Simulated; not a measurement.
## SiC7 (random diamond-structure alloy of Si and C): gap against strain, fitted and tested on a withheld row

System: SiC7 (random diamond-structure alloy of Si and C), 56 C and 8 Si in the cell. Diamond-structure Si, 2 x 2 x 2 conventional cells, 56 of 64 Si sites given to C at random (x = 0.875), lattice by Vegard's rule (a = 3.8 A); then minimised and run for 3 ps at 500 K (NVT) with a classical potential, last frame taken. From the study “Scanning a strain in random diamond-structure alloy of Si and C”.

Method: Kohn-Sham DFT, LDA, PAW set soft_1, plane waves. One k-point samples the zone, so gaps and level spacings can miss the band edges. Local and semilocal functionals put gaps too low.

The atoms were relaxed once at the start and then carried along with the cell. Gaps are read on the run's k-points.

Results; the value marked ? is withheld:

| strain | gap (eV) |
| --- | --- |
| -0.03 | 1.5044 |
| -0.02 | 1.5738 |
| -0.01 | 1.6242 |
| 0 | 1.6560 |
| 0.01 | 1.6713 |
| 0.02 | 1.6677 |
| 0.03 | ? |

Q: What gap should the row at strain = 0.03 hold? Fit a suitable law to the other rows.

**Law.** While the same band edges bound the gap, it moves smoothly with the deformation; a parabola in x, the strain holds the slope and its change. In symbols, E_g = c0 + c1 x + c2 x², with gap in eV.

**Fit.** Least squares on 6 rows gives c0 = 1.6566, c1 = 2.35693 and c2 = -90.25.

| strain | computed | fit | computed − fit |
| --- | --- | --- | --- |
| -0.03 | 1.5044 | 1.50467 | -0.00027 |
| -0.02 | 1.5738 | 1.57336 | 0.00044 |
| -0.01 | 1.6242 | 1.62401 | 0.00019 |
| 0 | 1.6560 | 1.65660 | -0.00060 |
| 0.01 | 1.6713 | 1.67114 | 0.00016 |
| 0.02 | 1.6677 | 1.66764 | 0.00006 |

The slope at x = 0 is 2.36 eV per unit of strain.

**Prediction.** At strain = 0.03 the law predicts 1.64608 eV. The computed value is 1.6304 eV, 0.01568 below the prediction (1.0 % of it). The row lies beyond the fitted rows, so this is an extrapolation. The miss is 46 times the rms residual of the fit, 0.00034.

So the prediction fails: the law follows the fitted rows but not this one.

Measured cost of this study's runs, whether or not they are used above (single point, LDA, SiC7, 64 atoms, k-mesh 1×1×1, cutoff 450 eV): 7 runs, 2.6 to 3 s each, on 4 threads of Arm Neoverse V1, shared host.

[Hosts, paths, dates, database ids (printed as entryN), source tags and the programs' standing remarks are cut or masked in the printed files.]

[Scripts of this kind were picked in part by their result: those with far moves, changed bonds, near-zero gaps or large misses at database cells are mostly left out.]
